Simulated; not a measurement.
# Dielectric response of GaP (110) films, part 2 of 3

Aim: the electronic and static ε of zincblende GaP (110) from films of several thicknesses in a field.

Plane-wave DFT, PBE, built-in PAW (the session's first sound run).

So far, gap on the k-mesh (eV): step 2 (relaxing the film, 10 atoms, units 5) 0.972; step 4 (applied field, field 0.05 V/Å) 0.972; step 5 (applied field, field -0.05 V/Å) 0.972; step 7 (field 0.05 V/Å, other threshold, other force threshold) 0.971; step 8 (field -0.05 V/Å, other threshold, other force threshold) 0.971.

## Step 10: Relaxing the film, 16 atoms, units 8

This step: plane-wave DFT, PBE, built-in PAW.

System of this step: GaP (110), 8 units. The cell holds 16 atoms: 8 Ga and 8 P. Cell: a = 3.854 Å, b = 5.450 Å, c = 31.488 Å, α = 90.0°, β = 90.0°, γ = 90.0°. It derives from GaP (zincblende GaP). Vacuum lies along c.

The next thickness, treated alike, so that differences show the interior and the faces cancel.

input.yaml

```yaml
crystal:
  lattice:
    - [3.85373196, 0.0, 0.0]
    - [0.0, 5.45, 0.0]
    - [0.0, 0.0, 31.4880618511]
  atoms:
    - { symbol: Ga, position: [0.5, 0.5, 0.2858226093] }
    - { symbol: P, position: [0.0, 0.75, 0.2858226093] }
    - { symbol: Ga, position: [0.0, 0.0, 0.3470161495] }
    - { symbol: P, position: [0.5, 0.25, 0.3470161495] }
    - { symbol: Ga, position: [0.5, 0.5, 0.4082096897] }
    - { symbol: P, position: [0.0, 0.75, 0.4082096897] }
    - { symbol: Ga, position: [0.0, 0.0, 0.4694032299] }
    - { symbol: P, position: [0.5, 0.25, 0.4694032299] }
    - { symbol: Ga, position: [0.5, 0.5, 0.5305967701] }
    - { symbol: P, position: [0.0, 0.75, 0.5305967701] }
    - { symbol: Ga, position: [0.0, 0.0, 0.5917903103] }
    - { symbol: P, position: [0.5, 0.25, 0.5917903103] }
    - { symbol: Ga, position: [0.5, 0.5, 0.6529838505] }
    - { symbol: P, position: [0.0, 0.75, 0.6529838505] }
    - { symbol: Ga, position: [0.0, 0.0, 0.7141773907] }
    - { symbol: P, position: [0.5, 0.25, 0.7141773907] }
kpoints:
  mp_grid: { grid: [8, 6, 1] }
hamiltonian:
  xc: pbe
scf:
  occupations: { method: fixed }
  convergence: { dr2_threshold: 1.0e-09 }
efield:
  axis: 3
  dipole_correction: true
  ramp_position: 0.97
  ramp_width: 0.06
relax:
  f_tol: 0.003
  max_steps: 100
output:
  write_potential: true
  write_density: true
  volumetric_format: npy
```

Command:

```console
dft run input.yaml --threads 4 --pin off --max-ram 8192MiB --backend cpu --events-out ev --progress --plain --runs-dir out
```

Run time: 3.3 min. Hardware: 4 threads of Arm Neoverse V2, shared host; peak memory 1.8 GiB; 13 min of CPU time.

Step by step:

```
step  energy less that of the first step (eV)  largest force component (eV/Å)
   1                                   0.0000                          1.4772
   2                                  -0.9901                          0.8377
   3                                  -1.3554                          0.2461
   4                                  -1.3860                          0.2183
   5                                  -1.3936                          0.0222
   6                                  -1.3937                          0.0034
   7                                  -1.3937                          0.0008
```

The run keeps the 2 symmetry operations that it works with, so distortions that break them were not tested.

The atoms that moved most (Å):

```
atom     dx      dy      dz  length
 Ga1  0.000   0.310   0.309   0.438
Ga15  0.000   0.310  -0.309   0.438
  P2  0.000   0.097  -0.329   0.343
 P16  0.000   0.097   0.329   0.343
 Ga3  0.000  -0.090  -0.166   0.189
Ga13  0.000  -0.090   0.166   0.189
 P14  0.000  -0.073   0.055   0.091
  P4  0.000  -0.073  -0.055   0.091
```

The relaxed structure:

```cif
data_structure
_symmetry_space_group_name_H-M 'P 1'
_symmetry_Int_Tables_number 1
_cell_length_a 3.8537
_cell_length_b 5.4500
_cell_length_c 31.4881
_cell_angle_alpha 90.000
_cell_angle_beta 90.000
_cell_angle_gamma 90.000
_cell_volume 661.34
loop_
_atom_site_label
_atom_site_type_symbol
_atom_site_fract_x
_atom_site_fract_y
_atom_site_fract_z
_atom_site_occupancy
Ga1 Ga 0.50000 0.55693 0.29563 1
P2 P 0.00000 0.76780 0.27537 1
Ga3 Ga 0.00000 0.98351 0.34175 1
P4 P 0.50000 0.23669 0.34527 1
Ga5 Ga 0.50000 0.48783 0.40772 1
P6 P 0.00000 0.74158 0.40581 1
Ga7 Ga 0.00000 0.98673 0.46825 1
P8 P 0.50000 0.23894 0.46948 1
Ga9 Ga 0.50000 0.48673 0.53175 1
P10 P 0.00000 0.73894 0.53052 1
Ga11 Ga 0.00000 0.98783 0.59228 1
P12 P 0.50000 0.24158 0.59419 1
Ga13 Ga 0.50000 0.48351 0.65825 1
P14 P 0.00000 0.73669 0.65473 1
Ga15 Ga 0.00000 0.05693 0.70437 1
P16 P 0.50000 0.26780 0.72463 1
```

The relaxation took 7 steps and lowered the energy by 1.4 eV; the largest force on the free atoms ends at 8.4e-4 eV/Å.

The gap is 1.10 eV, with the valence edge 5.23 eV and the conduction edge 4.13 eV under the upper vacuum level.

## Step 11: The relaxed film, single point, 16 atoms, units 8

input.yaml

```yaml
crystal:
  lattice:
    - [3.85373196, 0.0, 0.0]
    - [0.0, 5.45, 0.0]
    - [0.0, 0.0, 31.4880618511]
  atoms:
    - { symbol: Ga, position: [0.5, 0.5569301825, 0.2956298501] }
    - { symbol: P, position: [0.0, 0.7677959492, 0.2753658881] }
    - { symbol: Ga, position: [0.0, -0.0164902981, 0.3417495364] }
    - { symbol: P, position: [0.5, 0.2366900149, 0.3452733139] }
    - { symbol: Ga, position: [0.5, 0.4878326305, 0.4077191595] }
    - { symbol: P, position: [0.0, 0.7415788355, 0.405806473] }
    - { symbol: Ga, position: [0.0, -0.0132721668, 0.4682514044] }
    - { symbol: P, position: [0.5, 0.2389351961, 0.4694796695] }
    - { symbol: Ga, position: [0.5, 0.4867278078, 0.5317485842] }
    - { symbol: P, position: [0.0, 0.7389351785, 0.5305203415] }
    - { symbol: Ga, position: [0.0, -0.012167431, 0.592280834] }
    - { symbol: P, position: [0.5, 0.2415787752, 0.594193536] }
    - { symbol: Ga, position: [0.5, 0.4835095763, 0.6582504491] }
    - { symbol: P, position: [0.0, 0.7366899123, 0.6547266985] }
    - { symbol: Ga, position: [0.0, 0.0569300324, 0.7043701524] }
    - { symbol: P, position: [0.5, 0.2677958046, 0.7246341095] }
kpoints:
  mp_grid: { grid: [8, 6, 1] }
hamiltonian:
  xc: pbe
scf:
  occupations: { method: fixed }
  convergence: { dr2_threshold: 1.0e-09 }
efield:
  axis: 3
  dipole_correction: true
  ramp_position: 0.97
  ramp_width: 0.06
output:
  eigenvalues: true
  write_potential: true
  write_density: true
  volumetric_format: npy
  elf: true
```

Run time: 49 s. Hardware: 4 threads; peak memory 2.1 GiB.

The gap is 1.10 eV, with the valence edge 5.23 eV and the conduction edge 4.13 eV under the upper vacuum level.

## Step 12: Atoms held, 16 atoms, units 8, field 0.05 V/Å

Changes to input.yaml since step 11:

```diff
@@ -28,3 +28,3 @@
   occupations: { method: fixed }
-  convergence: { dr2_threshold: 1.0e-09 }
+  convergence: { dr2_threshold: 1.0e-10 }
 efield:
@@ -34,4 +34,4 @@
   ramp_width: 0.06
+  amplitude: 0.05
 output:
-  eigenvalues: true
   write_potential: true
@@ -39,2 +39 @@
   volumetric_format: npy
-  elf: true
```

It took 53 s on 4 threads; peak memory 2.1 GiB; 3.5 min of CPU time.

The dipole is 0.0866 e·Å, and the gap on the mesh 1.072 eV.

## Step 13: Single point, 16 atoms, units 8, field -0.05 V/Å

Changes to input.yaml since step 12:

```diff
@@ -34,3 +34,3 @@
   ramp_width: 0.06
-  amplitude: 0.05
+  amplitude: -0.05
 output:
```

Run time: 53 s. Hardware: 4 threads; peak memory 2.1 GiB.

The dipole is -0.0866 e·Å, and the gap on the mesh 1.072 eV.

## Step 14: Response with the atoms held, 16 atoms, units 8

This step: plane-wave DFT, PBE, built-in PAW; response to a field along the normal, atoms held.

Local field over the applied field, running mean. From the potentials at -0.05 and 0.05 V/Å; running mean over 1.927 Å, taken twice. Local field over applied field against z:

```
z (Å)  local field over applied field
    4                           0.999
    5                           0.990
    6                           0.933
    7                           0.738
    8                           0.417
    9                           0.161
   10                          0.0792
   11                          0.0844
   12                          0.0890
   13                          0.0878
   14                          0.0895
   15                          0.0917
   16                          0.0921
   17                          0.0908
   18                          0.0882
   19                          0.0883
   20                          0.0885
   21                          0.0787
   22                           0.101
   23                           0.271
   24                           0.588
   25                           0.859
   26                           0.973
   27                           0.996
```

The induced dipole is that of a conductor 14.93 Å thick.

## Step 15: Relaxation, 24 atoms, units 12

This step: plane-wave DFT, PBE, built-in PAW.

System of this step: GaP (110), 12 units. The cell holds 24 atoms: 12 Ga and 12 P. Cell: a = 3.854 Å, b = 5.450 Å, c = 39.196 Å, α = 90.0°, β = 90.0°, γ = 90.0°. It derives from GaP (zincblende GaP). Vacuum lies along c.

input.yaml

```yaml
crystal:
  lattice:
    - [3.85373196, 0.0, 0.0]
    - [0.0, 5.45, 0.0]
    - [0.0, 0.0, 39.1955257661]
  atoms:
    - { symbol: Ga, position: [0.5, 0.5, 0.229618045] }
    - { symbol: P, position: [0.0, 0.75, 0.229618045] }
    - { symbol: Ga, position: [0.0, 0.0, 0.2787784005] }
    - { symbol: P, position: [0.5, 0.25, 0.2787784005] }
    - { symbol: Ga, position: [0.5, 0.5, 0.3279387559] }
    - { symbol: P, position: [0.0, 0.75, 0.3279387559] }
    - { symbol: Ga, position: [0.0, 0.0, 0.3770991114] }
    - { symbol: P, position: [0.5, 0.25, 0.3770991114] }
    - { symbol: Ga, position: [0.5, 0.5, 0.4262594668] }
    - { symbol: P, position: [0.0, 0.75, 0.4262594668] }
    - { symbol: Ga, position: [0.0, 0.0, 0.4754198223] }
    - { symbol: P, position: [0.5, 0.25, 0.4754198223] }
    - { symbol: Ga, position: [0.5, 0.5, 0.5245801777] }
    - { symbol: P, position: [0.0, 0.75, 0.5245801777] }
    - { symbol: Ga, position: [0.0, 0.0, 0.5737405332] }
    - { symbol: P, position: [0.5, 0.25, 0.5737405332] }
    - { symbol: Ga, position: [0.5, 0.5, 0.6229008886] }
    - { symbol: P, position: [0.0, 0.75, 0.6229008886] }
    - { symbol: Ga, position: [0.0, 0.0, 0.6720612441] }
    - { symbol: P, position: [0.5, 0.25, 0.6720612441] }
    - { symbol: Ga, position: [0.5, 0.5, 0.7212215995] }
    - { symbol: P, position: [0.0, 0.75, 0.7212215995] }
    - { symbol: Ga, position: [0.0, 0.0, 0.770381955] }
    - { symbol: P, position: [0.5, 0.25, 0.770381955] }
kpoints:
  mp_grid: { grid: [8, 6, 1] }
hamiltonian:
  xc: pbe
scf:
  occupations: { method: fixed }
  convergence: { dr2_threshold: 1.0e-09 }
efield:
  axis: 3
  dipole_correction: true
  ramp_position: 0.97
  ramp_width: 0.06
relax:
  f_tol: 0.003
  max_steps: 100
output:
  write_potential: true
  write_density: true
  volumetric_format: npy
```

It took 7.4 min on 4 threads; peak memory 2.9 GiB.

Step by step:

```
step  energy less that of the first step (eV)  largest force component (eV/Å)
   1                                   0.0000                          1.4856
   2                                  -0.9930                          0.8414
   3                                  -1.3645                          0.2563
   4                                  -1.4167                          0.0806
   5                                  -1.4186                          0.0061
   6                                  -1.4186                          0.0023
```

The run keeps the 2 symmetry operations that it works with, so distortions that break them were not tested.

The atoms that moved most (Å):

```
atom     dx      dy      dz  length
 Ga1  0.000   0.331   0.247   0.413
Ga23  0.000   0.331  -0.247   0.413
  P2  0.000   0.119  -0.389   0.407
 P24  0.000   0.119   0.389   0.407
 Ga3  0.000  -0.069  -0.225   0.235
Ga21  0.000  -0.069   0.225   0.235
 P20  0.000  -0.024   0.133   0.136
  P6  0.000  -0.024  -0.133   0.136
```

Running mean over 1.927 Å of the planar mean; the ramp of the sawtooth is left out. The electron's electrostatic potential energy less the highest filled level by z:

z (Å), electron's electrostatic potential energy less the highest filled level (eV) and a bar from the least value:
```
        4       5.22 ##############################
        5       5.22 ##############################
        6       5.18 ##############################
        7       4.52 ############################
        8       0.23 ##############
        9      -3.00 ###
       10      -3.89 #
       11      -3.79 #
       12      -3.40 ##
       13      -3.53 ##
       14      -3.46 ##
       15      -3.55 ##
       16      -3.50 ##
       17      -3.55 ##
       18      -3.50 ##
       19      -3.54 ##
       20      -3.51 ##
       21      -3.54 ##
       22      -3.51 ##
       23      -3.52 ##
       24      -3.52 ##
       25      -3.51 ##
       26      -3.50 ##
       27      -3.41 ##
       28      -3.62 #
       29      -4.09 
       30      -3.22 ###
       31      -0.71 ###########
       32       4.03 ##########################
       33       5.15 ##############################
       34       5.22 ##############################
       35       5.22 ##############################
```

The relaxation took 6 steps and lowered the energy by 1.4 eV; the largest force on the free atoms ends at 0.0023 eV/Å.

The gap is 1.08 eV, with the valence edge 5.22 eV and the conduction edge 4.14 eV under the upper vacuum level.

## Step 16: The series together

Times are for 4 threads of Arm Neoverse V2, shared host. Results by setting:

```
no.  units  gap by band count (eV)  ionisation energy, upper face (eV)  electron affinity, upper face (eV)     time  memory (GiB)
  1      5                  0.9722                               5.257                               4.285     83 s           1.2
  2      8                   1.099                               5.233                               4.135  3.3 min           1.8
  3     12                   1.083                               5.220                               4.137  7.4 min           2.9
```

The runs together. The valence density, planar mean by z:

```
z (Å)  5 (e/Å³)  8 (e/Å³)  12 (e/Å³)
  5.0    3.1e-5    3.2e-5     4.1e-5
  5.5    1.2e-4    1.4e-4     1.7e-4
  6.0    4.8e-4    5.6e-4     6.6e-4
  6.5   0.00200   0.00232    0.00278
  7.0   0.00811   0.00937     0.0113
  7.5    0.0331    0.0380     0.0445
  8.0     0.105     0.114      0.124
  8.5     0.184     0.191      0.203
  9.0     0.453     0.525      0.628
  9.5     0.783     0.708      0.604
 10.0     0.245     0.251      0.252
 10.5     0.521     0.631      0.731
 11.0     0.778     0.657      0.548
 11.5     0.236     0.226      0.215
 12.0     0.198     0.205      0.215
 12.5     0.463     0.494      0.597
 13.0     0.827     0.797      0.677
 13.5     0.241     0.235      0.221
 14.0     0.198     0.214      0.229
 14.5     0.427     0.645      0.732
 15.0     0.886     0.617      0.531
 15.5     0.272     0.221      0.211
 16.0     0.418     0.221      0.237
 16.5     0.816     0.648      0.768
 17.0     0.228     0.622      0.490
 17.5     0.141     0.216      0.205
 18.0    0.0556     0.238      0.250
 18.5    0.0149     0.791      0.854
 19.0   0.00353     0.469      0.417
 19.5    8.7e-4     0.205      0.202
 20.0    2.1e-4     0.226      0.267
 20.5    5.2e-5     0.676      0.875
 21.0    1.5e-5     0.599      0.386
 21.5    3.3e-6     0.251      0.200
 22.0         0     0.743      0.297
 22.5         0     0.512      0.902
 23.0         0     0.189      0.334
 23.5         0     0.111      0.199
 24.0         0    0.0368      0.311
 24.5         0   0.00944      0.916
 25.0         0   0.00224      0.312
 25.5         0    5.5e-4      0.197
```

## Step 17: The relaxed film, single point, 24 atoms, units 12

input.yaml

```yaml
crystal:
  lattice:
    - [3.85373196, 0.0, 0.0]
    - [0.0, 5.45, 0.0]
    - [0.0, 0.0, 39.1955257661]
  atoms:
    - { symbol: Ga, position: [0.5, 0.5607893207, 0.2359191941] }
    - { symbol: P, position: [0.0, 0.7717989862, 0.2196943071] }
    - { symbol: Ga, position: [0.0, -0.0126880592, 0.2730468654] }
    - { symbol: P, position: [0.5, 0.2405134967, 0.2757872582] }
    - { symbol: Ga, position: [0.5, 0.491737028, 0.3259164583] }
    - { symbol: P, position: [0.0, 0.7455238383, 0.3245365341] }
    - { symbol: Ga, position: [0.0, -0.0096831238, 0.3747857465] }
    - { symbol: P, position: [0.5, 0.2426083497, 0.3754850353] }
    - { symbol: Ga, position: [0.5, 0.4914523729, 0.4252904011] }
    - { symbol: P, position: [0.0, 0.7435246377, 0.4249412967] }
    - { symbol: Ga, position: [0.0, -0.0088486209, 0.4749093729] }
    - { symbol: P, position: [0.5, 0.2432721004, 0.4751456294] }
    - { symbol: Ga, position: [0.5, 0.4911513709, 0.5250906228] }
    - { symbol: P, position: [0.0, 0.7432720928, 0.5248543749] }
    - { symbol: Ga, position: [0.0, -0.0085476506, 0.5747095949] }
    - { symbol: P, position: [0.5, 0.2435246141, 0.5750587074] }
    - { symbol: Ga, position: [0.5, 0.4903168328, 0.6252142491] }
    - { symbol: P, position: [0.0, 0.74260831, 0.6245149688] }
    - { symbol: Ga, position: [0.0, -0.0082630375, 0.6740835397] }
    - { symbol: P, position: [0.5, 0.2455237754, 0.6754634687] }
    - { symbol: Ga, position: [0.5, 0.4873118436, 0.7269531292] }
    - { symbol: P, position: [0.0, 0.740513412, 0.7242127464] }
    - { symbol: Ga, position: [0.0, 0.0607892209, 0.7640808069] }
    - { symbol: P, position: [0.5, 0.2717988887, 0.7803056922] }
kpoints:
  mp_grid: { grid: [8, 6, 1] }
hamiltonian:
  xc: pbe
scf:
  occupations: { method: fixed }
  convergence: { dr2_threshold: 1.0e-09 }
efield:
  axis: 3
  dipole_correction: true
  ramp_position: 0.97
  ramp_width: 0.06
output:
  eigenvalues: true
  dos: { projected: true, e_range: [-7, 7] }
  write_potential: true
  write_density: true
  volumetric_format: npy
checkpoint:
  write: end12.run
  compress: false
  write_wavefunctions: false
```

Elapsed: 1.8 min, on 4 threads; peak memory 3.6 GiB.

Running mean over 1.927 Å of the planar mean; the ramp of the sawtooth is left out. The electron's electrostatic potential energy less the highest filled level by z:

```
z (Å)  electron's electrostatic potential energy less the highest filled level (eV)
    4                                                                          5.22
    6                                                                          5.18
    8                                                                         0.226
   10                                                                         -3.89
   12                                                                         -3.40
   14                                                                         -3.46
   16                                                                         -3.50
   18                                                                         -3.50
   20                                                                         -3.51
   22                                                                         -3.51
   24                                                                         -3.52
   26                                                                         -3.50
   28                                                                         -3.62
   30                                                                         -3.22
   32                                                                          4.03
   34                                                                          5.22
```

The gap is 1.08 eV, with the valence edge 5.22 eV and the conduction edge 4.14 eV under the upper vacuum level.

## Step 18: Single point, 24 atoms, units 12, field 0.05 V/Å

Changes to input.yaml since step 17:

```diff
@@ -36,3 +36,3 @@
   occupations: { method: fixed }
-  convergence: { dr2_threshold: 1.0e-09 }
+  convergence: { dr2_threshold: 1.0e-10 }
 efield:
@@ -42,5 +42,4 @@
   ramp_width: 0.06
+  amplitude: 0.05
 output:
-  eigenvalues: true
-  dos: { projected: true, e_range: [-7, 7] }
   write_potential: true
@@ -48,5 +47 @@
   volumetric_format: npy
-checkpoint:
-  write: end12.run
-  compress: false
-  write_wavefunctions: false
```

Elapsed: 1.9 min, on 4 threads; peak memory 3.6 GiB; 7.7 min of CPU time.

The dipole is 0.128 e·Å, and the gap on the mesh 1.031 eV.

## Step 19: Single point, 24 atoms, units 12, field -0.05 V/Å

Changes to input.yaml since step 18:

```diff
@@ -42,3 +42,3 @@
   ramp_width: 0.06
-  amplitude: 0.05
+  amplitude: -0.05
 output:
```

It took 1.9 min on 4 threads; peak memory 3.6 GiB; 7.7 min of CPU time.

The dipole is -0.128 e·Å, and the gap on the mesh 1.031 eV.

(Continued in part 3 of 3.)

[Logs are printed without paths, hosts, clocks, repeated set-up lines and the standing remarks that a program may print on its own settings, such as how far it seeks lower states.]

[Hosts, paths, dates, database ids (printed as entryN), source tags and the programs' standing remarks are cut or masked in the printed files.]

[Maps of the electrostatic potential energy from the program leave out the sawtooth potential of an applied field or a dipole correction, so their vacuum need not be flat; planar profiles and work functions include it.]
